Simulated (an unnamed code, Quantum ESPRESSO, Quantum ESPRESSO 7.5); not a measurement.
## Zn chain with a O atom on top of one atom: ballistic transmission

How well does the junction conduct in the ballistic limit? It is: Zn chain with a O atom on top of one atom.

Method: plane-wave DFT, PBE, GBRV ultrasoft pseudopotentials (cross-check by the unnamed code with PAW datasets), in Quantum ESPRESSO 7.5.

## (1) The structure

The cell holds 14 atoms: 13 Zn and 1 O. Cell: a = 7.500 Å, b = 7.500 Å, c = 33.800 Å, α = 90.0°, β = 90.0°, γ = 90.0°. Regions: left lead, 6 atoms (6 Zn); channel, 2 atoms (1 Zn and 1 O); right lead, 6 atoms (6 Zn). Vacuum lies along a and b. The structure is stacked along c, and the current runs across the ab planes.

## (2) Ground state

One periodic cell holds a stretch of lead, the junction and more lead; the atoms stay as built.

Input file scf.in:

```
&control
  prefix = 'scf'
  outdir = './out'
  pseudo_dir = './pseudo'
  calculation = 'scf'
  tprnfor = .true.
/
&system
  ibrav = 0
  nat = 14
  ntyp = 2
  ecutwfc = 34
  ecutrho = 170
  occupations = 'smearing'
  smearing = 'mv'
  degauss = 0.01
/
&electrons
  conv_thr = 1e-07
  mixing_beta = 0.25
  electron_maxstep = 120
  mixing_mode = 'local-TF'
/
ATOMIC_SPECIES
  Zn  65.3800  zn_pbe_v1.uspp.F.UPF
  O   15.9990  o_pbe_v1.2.uspp.F.UPF
CELL_PARAMETERS angstrom
  7.50000000000000 0.00000000000000 0.00000000000000
  0.00000000000000 7.50000000000000 0.00000000000000
  0.00000000000000 0.00000000000000 33.80000000000000
ATOMIC_POSITIONS crystal
  Zn  0.500000000000 0.500000000000 0.000000000000
  Zn  0.500000000000 0.500000000000 0.076923076923
  Zn  0.500000000000 0.500000000000 0.153846153846
  Zn  0.500000000000 0.500000000000 0.230769230769
  Zn  0.500000000000 0.500000000000 0.307692307692
  Zn  0.500000000000 0.500000000000 0.384615384615
  Zn  0.500000000000 0.500000000000 0.461538461538
  O   0.719853333000 0.500000000000 0.461538461538
  Zn  0.500000000000 0.500000000000 0.538461538462
  Zn  0.500000000000 0.500000000000 0.615384615385
  Zn  0.500000000000 0.500000000000 0.692307692308
  Zn  0.500000000000 0.500000000000 0.769230769231
  Zn  0.500000000000 0.500000000000 0.846153846154
  Zn  0.500000000000 0.500000000000 0.923076923077
K_POINTS automatic
  1 1 3 0 0 0
```

On the command line:

```bash
> OMP_NUM_THREADS=1 mpirun -n 4 pw.x -nk 1 -in scf.in > scf.out
```

The log of the run:

```text
Program PWSCF v.7.5 starts
[citation notice left out]

     Parallel version (MPI & OpenMP), running on       4 processor cores
     Number of MPI processes:                 4
     Threads/MPI process:                     1

     MPI processes distributed on     1 nodes
[...]
Current dimensions of program PWSCF are:
     Max number of different atomic species (ntypx) = 10
     Max number of k-points (npk) =  40000
     Max angular momentum in pseudopotentials (lmaxx) =  4
     Message from routine setup:
     using ibrav=0 with symmetry is DISCOURAGED, use correct ibrav instead

     R & G space division:  proc/nbgrp/npool/nimage =       4
     Subspace diagonalization in iterative solution of the eigenvalue problem:
     one sub-group per band group will be used
     scalapack distributed-memory algorithm (size of sub-group:  2*  2 procs)

     Parallelization info
     --------------------
     sticks:   dense  smooth     PW     G-vecs:    dense   smooth      PW
     Min         677     544    138               120077    85894   10930
     Max         678     545    139               120102    85909   10941
     Sum        2709    2177    553               480341   343605   43743

     Using Slab Decomposition

     bravais-lattice index     =            0
     lattice parameter (alat)  =      14.1729  a.u.
     unit-cell volume          =   12830.2710 (a.u.)^3
     number of atoms/cell      =           14
     number of atomic types    =            2
     number of electrons       =       266.00
     number of Kohn-Sham states=          160
     kinetic-energy cutoff     =      34.0000  Ry
     charge density cutoff     =     170.0000  Ry
     scf convergence threshold =      1.0E-07
     mixing beta               =       0.2500
     number of iterations used =            8  local-TF  mixing
     Exchange-correlation= SLA  PW   PBE  PBE
                           (   1   4   3   4   0   0   0)

     celldm(1)=  14.172946  celldm(2)=   0.000000  celldm(3)=   0.000000
     celldm(4)=   0.000000  celldm(5)=   0.000000  celldm(6)=   0.000000

     crystal axes: (cart. coord. in units of alat)
               a(1) = (   1.000000   0.000000   0.000000 )
               a(2) = (   0.000000   1.000000   0.000000 )
               a(3) = (   0.000000   0.000000   4.506667 )

     reciprocal axes: (cart. coord. in units 2 pi/alat)
               b(1) = (  1.000000  0.000000  0.000000 )
               b(2) = (  0.000000  1.000000  0.000000 )
               b(3) = (  0.000000  0.000000  0.221893 )

     PseudoPot. # 1 for Zn read from file:
     ./pseudo/zn_pbe_v1.uspp.F.UPF
     Pseudo is Ultrasoft, Zval = 20.0
     Generated by new atomic code, or converted to UPF format
     Using radial grid of  943 points,  6 beta functions with:
                l(1) =   0
                l(2) =   0
                l(3) =   1
                l(4) =   1
                l(5) =   2
                l(6) =   2
     Q(r) pseudized with  8 coefficients,  rinner =    1.100   1.100   1.100
                                                       1.100   1.100

     PseudoPot. # 2 for O  read from file:
     ./pseudo/o_pbe_v1.2.uspp.F.UPF
     Pseudo is Ultrasoft + core correction, Zval =  6.0
     Generated by new atomic code, or converted to UPF format
     Using radial grid of  737 points,  5 beta functions with:
                l(1) =   0
                l(2) =   0
                l(3) =   1
                l(4) =   1
                l(5) =   2
     Q(r) pseudized with  8 coefficients,  rinner =    0.900   0.900   0.900
                                                       0.900   0.900

     atomic species   valence    mass     pseudopotential
     Zn               20.00    65.38000     Zn( 1.00)
     O                 6.00    15.99900     O ( 1.00)

      2 Sym. Ops. (no inversion) found

   Cartesian axes

     site n.     atom                  positions (alat units)
         1        Zn     tau(   1) = (   0.5000000   0.5000000   0.0000000  )
         2        Zn     tau(   2) = (   0.5000000   0.5000000   0.3466667  )
         3        Zn     tau(   3) = (   0.5000000   0.5000000   0.6933333  )
         4        Zn     tau(   4) = (   0.5000000   0.5000000   1.0400000  )
         5        Zn     tau(   5) = (   0.5000000   0.5000000   1.3866667  )
         6        Zn     tau(   6) = (   0.5000000   0.5000000   1.7333333  )
         7        Zn     tau(   7) = (   0.5000000   0.5000000   2.0800000  )
         8        O      tau(   8) = (   0.7198533   0.5000000   2.0800000  )
         9        Zn     tau(   9) = (   0.5000000   0.5000000   2.4266667  )
        10        Zn     tau(  10) = (   0.5000000   0.5000000   2.7733333  )
        11        Zn     tau(  11) = (   0.5000000   0.5000000   3.1200000  )
        12        Zn     tau(  12) = (   0.5000000   0.5000000   3.4666667  )
        13        Zn     tau(  13) = (   0.5000000   0.5000000   3.8133333  )
        14        Zn     tau(  14) = (   0.5000000   0.5000000   4.1600000  )

     number of k points=     2  Marzari-Vanderbilt smearing, width (Ry)=  0.0100
                       cart. coord. in units 2pi/alat
        k(    1) = (   0.0000000   0.0000000   0.0000000), wk =   0.6666667
        k(    2) = (   0.0000000   0.0000000   0.0739645), wk =   1.3333333

     Dense  grid:   480341 G-vectors     FFT dimensions: (  60,  60, 270)

     Smooth grid:   343605 G-vectors     FFT dimensions: (  54,  54, 240)

     Estimated max dynamical RAM per process >     600.93 MB

     Estimated total dynamical RAM >       2.35 GB

     Initial potential from superposition of free atoms

     starting charge     265.9982, renormalised to     266.0000

     negative rho (up, down):  4.606E-04 0.000E+00
     Starting wfcs are  173 randomized atomic wfcs

     total cpu time spent up to now is        3.9 secs

     per-process dynamical memory:   175.9 Mb

     Self-consistent Calculation

     iteration #  1     ecut=    34.00 Ry     beta= 0.25
     Davidson diagonalization with overlap
     ethr =  1.00E-02,  avg # of iterations =  3.5

     Threshold (ethr) on eigenvalues was too large:
     Diagonalizing with lowered threshold

     Davidson diagonalization with overlap
     ethr =  9.23E-04,  avg # of iterations =  1.0

     negative rho (up, down):  1.938E-04 0.000E+00

     total cpu time spent up to now is       22.0 secs

     total energy              =   -6031.62035872 Ry
     estimated scf accuracy    <       2.45583539 Ry

     iteration #  2     ecut=    34.00 Ry     beta= 0.25
[...]
estimated scf accuracy    <       0.04570262 Ry

     iteration # 12     ecut=    34.00 Ry     beta= 0.25
[...]
negative rho (up, down):  2.101E-04 0.000E+00

[...]
total energy              =   -6031.34281182 Ry
     estimated scf accuracy    <       0.00423472 Ry

     iteration # 13     ecut=    34.00 Ry     beta= 0.25
[...]
negative rho (up, down):  1.193E-04 0.000E+00

[...]
total energy              =   -6031.34290743 Ry
     estimated scf accuracy    <       0.00040220 Ry

     iteration # 14     ecut=    34.00 Ry     beta= 0.25
[...]
negative rho (up, down):  7.940E-05 0.000E+00

[...]
total energy              =   -6031.34292193 Ry
     estimated scf accuracy    <       0.00003571 Ry

     iteration # 15     ecut=    34.00 Ry     beta= 0.25
[...]
negative rho (up, down):  9.649E-05 0.000E+00

[...]
total energy              =   -6031.34292106 Ry
     estimated scf accuracy    <       0.00005326 Ry

     iteration # 16     ecut=    34.00 Ry     beta= 0.25
[...]
negative rho (up, down):  7.644E-05 0.000E+00

[...]
total energy              =   -6031.34292394 Ry
     estimated scf accuracy    <       0.00002042 Ry

     iteration # 17     ecut=    34.00 Ry     beta= 0.25
[...]
negative rho (up, down):  7.491E-05 0.000E+00

[...]
total energy              =   -6031.34292632 Ry
     estimated scf accuracy    <       0.00002599 Ry

     iteration # 18     ecut=    34.00 Ry     beta= 0.25
[...]
negative rho (up, down):  7.114E-05 0.000E+00

[...]
total energy              =   -6031.34292627 Ry
     estimated scf accuracy    <       0.00000905 Ry

     iteration # 19     ecut=    34.00 Ry     beta= 0.25
[...]
negative rho (up, down):  7.036E-05 0.000E+00

[...]
total energy              =   -6031.34292650 Ry
     estimated scf accuracy    <       0.00000193 Ry

     iteration # 20     ecut=    34.00 Ry     beta= 0.25
[...]
negative rho (up, down):  7.059E-05 0.000E+00

[...]
total energy              =   -6031.34292661 Ry
     estimated scf accuracy    <       0.00000028 Ry

     iteration # 21     ecut=    34.00 Ry     beta= 0.25
[...]
negative rho (up, down):  6.903E-05 0.000E+00

[...]
End of self-consistent calculation

          k = 0.0000 0.0000 0.0000 ( 42999 PWs)   bands (ev):

  -128.0140-128.0140-128.0115-128.0114-128.0035-128.0026-127.9749-127.9749
  -127.8140-127.8140-127.3086-127.3086-126.5181 -82.1942 -82.1941 -82.1941
   -82.1941 -82.1917 -82.1917 -82.1917 -82.1917 -82.1835 -82.1834 -82.1831
   -82.1830 -82.1548 -82.1546 -82.1545 -82.1543 -82.1011 -82.1007 -82.0927
   -82.0896 -82.0832 -82.0744 -82.0569 -82.0566 -81.9923 -81.9920 -81.9913
   -81.9910 -81.9030 -81.9030 -81.4852 -81.4850 -81.4702 -81.4700 -81.4246
   -81.4240 -80.6869 -80.6623 -80.6363 -17.7299  -9.4444  -9.3651  -9.2428
    -9.1031  -9.0960  -9.0960  -9.0590  -9.0589  -8.9949  -8.9947  -8.9667
    -8.9505  -8.9502  -8.9435  -8.9433  -8.9254  -8.9250  -8.9228  -8.9226
    -8.9086  -8.9081  -8.8906  -8.8901  -8.8721  -8.8717  -8.8650  -8.8645
    -8.8629  -8.8624  -8.8462  -8.8458  -8.8206  -8.7696  -8.7691  -8.7092
    -8.7075  -8.7072  -8.7069  -8.7066  -8.6958  -8.6951  -8.6282  -8.6277
    -8.5862  -8.5846  -8.5831  -8.5742  -8.5737  -8.5277  -8.4646  -8.2787
    -8.1916  -8.1854  -8.1853  -8.1851  -8.1840  -8.1769  -8.1464  -8.1385
    -8.1272  -7.5874  -7.5563  -7.5367  -7.3661  -7.3469  -6.4940  -6.3644
    -6.1579  -5.8985  -5.6059  -5.2278  -4.9871  -4.3482  -4.2943  -3.2865
    -3.2390  -2.2703  -2.1277  -1.9832  -1.0796  -1.0084  -0.9157  -0.9145
    -0.7321  -0.7276  -0.4616  -0.4527  -0.1341  -0.1160   0.2264   0.2418
     0.4144   0.5458   0.6680   0.7257   0.7508   0.9225   1.0466   1.1943
     1.2166   1.5193   1.6613   1.7607   1.8635   1.9598   2.1572   2.2901

          k = 0.0000 0.0000 0.0740 ( 42938 PWs)   bands (ev):

  -128.0140-128.0140-128.0114-128.0114-128.0035-128.0026-127.9749-127.9748
  -127.8140-127.8140-127.3086-127.3085-126.5180 -82.1941 -82.1941 -82.1938
   -82.1938 -82.1916 -82.1916 -82.1915 -82.1915 -82.1833 -82.1833 -82.1829
   -82.1828 -82.1545 -82.1544 -82.1543 -82.1542 -82.1010 -82.1006 -82.0925
   -82.0896 -82.0832 -82.0745 -82.0568 -82.0566 -81.9921 -81.9919 -81.9911
   -81.9909 -81.9030 -81.9029 -81.4851 -81.4848 -81.4701 -81.4698 -81.4245
   -81.4240 -80.6868 -80.6621 -80.6362 -17.7299  -9.4448  -9.3655  -9.2416
    -9.1060  -9.0956  -9.0956  -9.0590  -9.0589  -8.9948  -8.9946  -8.9618
    -8.9504  -8.9500  -8.9434  -8.9434  -8.9254  -8.9251  -8.9227  -8.9224
    -8.9083  -8.9079  -8.8903  -8.8899  -8.8720  -8.8717  -8.8648  -8.8645
    -8.8626  -8.8623  -8.8460  -8.8455  -8.8293  -8.7693  -8.7687  -8.7073
    -8.7071  -8.7068  -8.7067  -8.6972  -8.6962  -8.6956  -8.6277  -8.6269
    -8.5999  -8.5850  -8.5840  -8.5737  -8.5729  -8.5165  -8.4685  -8.2788
    -8.1915  -8.1854  -8.1851  -8.1850  -8.1839  -8.1767  -8.1463  -8.1384
    -8.1271  -7.5873  -7.5562  -7.5366  -7.3661  -7.3467  -6.4940  -6.3644
    -6.1576  -5.9011  -5.5932  -5.2782  -4.8748  -4.5993  -3.9962  -3.6405
    -2.8834  -2.4926  -2.1276  -1.8318  -1.3336  -0.9157  -0.9155  -0.7321
    -0.7295  -0.6638  -0.4610  -0.4448  -0.1573  -0.1376  -0.0238   0.2386
     0.2776   0.6346   0.7150   0.7257   0.9222   1.0355   1.1147   1.1956
     1.2862   1.5152   1.5292   1.6109   1.8698   1.9017   2.1447   2.2388

     the Fermi energy is    -1.0524 ev

!    total energy              =   -6031.34292687 Ry
     estimated scf accuracy    <       0.00000006 Ry
     smearing contrib. (-TS)   =      -0.00230702 Ry
     internal energy E=F+TS    =   -6031.34061985 Ry

     The total energy is F=E-TS. E is the sum of the following terms:
     one-electron contribution =   -9380.14626841 Ry
     hartree contribution      =    4647.56925711 Ry
     xc contribution           =    -553.65867650 Ry
     ewald contribution        =    -745.10493205 Ry

     convergence has been achieved in  21 iterations

     negative rho (up, down):  6.903E-05 0.000E+00

     Forces acting on atoms (cartesian axes, Ry/au):

     atom    1 type  1   force =     0.00011725    0.00000000   -0.00022954
     atom    2 type  1   force =    -0.00024139    0.00000000   -0.00063163
     atom    3 type  1   force =     0.00062034    0.00000000   -0.00046854
     atom    4 type  1   force =    -0.00116927    0.00000000    0.00114690
     atom    5 type  1   force =     0.00277712    0.00000000    0.00514727
     atom    6 type  1   force =    -0.00464755    0.00000000    0.01455941
     atom    7 type  1   force =    -0.13058507    0.00000000   -0.00000377
     atom    8 type  2   force =     0.13566931    0.00000000   -0.00000072
     atom    9 type  1   force =    -0.00464471    0.00000000   -0.01456242
     atom   10 type  1   force =     0.00277786    0.00000000   -0.00514444
     atom   11 type  1   force =    -0.00116977    0.00000000   -0.00114323
     atom   12 type  1   force =     0.00062071    0.00000000    0.00046375
     atom   13 type  1   force =    -0.00024206    0.00000000    0.00063255
     atom   14 type  1   force =     0.00011723    0.00000000    0.00023440

     Total force =     0.189741     Total SCF correction =     0.001742

[...]
=------------------------------------------------------------------------------=
   JOB DONE.
=------------------------------------------------------------------------------=
```

The job ended after 3.8 min (4 MPI ranks of Arm Neoverse V2, shared host; peak memory 2.4 GiB; 15 min of CPU time).

Read from the output:

| Item | Value |
| --- | --- |
| free energy | -82060.6010 eV |
| Fermi energy | -1.052 eV |

The program's own clock; routines nest. Time by routine:

```tsv
routine	wall time (s)	calls
PWSCF	224.9	1
electrons	218.6	1
c_bands	161	22
cegterg	158.9	44
h_psi	85.09	198
fftw	67.36	37198
vloc_psi	58.55	198
sum_band	33.37	22
calbec	20.05	250
h_psi:calbec	12.91	198
add_vuspsi	12.77	198
s_psi	12.75	198
newd	11.94	22
mix_rho	11.1	22
```

The run needed 21 iterations to bring the estimated error under 1e-07 Ry; the largest force on any atom, held or free, is 3.49 eV/Å.

[end of part 1 of 4]

[Logs are printed without paths, hosts, clocks, repeated set-up lines and the standing remarks that a program may print on its own settings, such as how far it seeks lower states.]

[Hosts, paths, dates, database ids (printed as entryN), source tags and the programs' standing remarks are cut or masked in the printed files.]

[Maps of the electrostatic potential energy from the unnamed code leave out the sawtooth potential of an applied field or a dipole correction, so their vacuum need not be flat; planar profiles and work functions include it.]
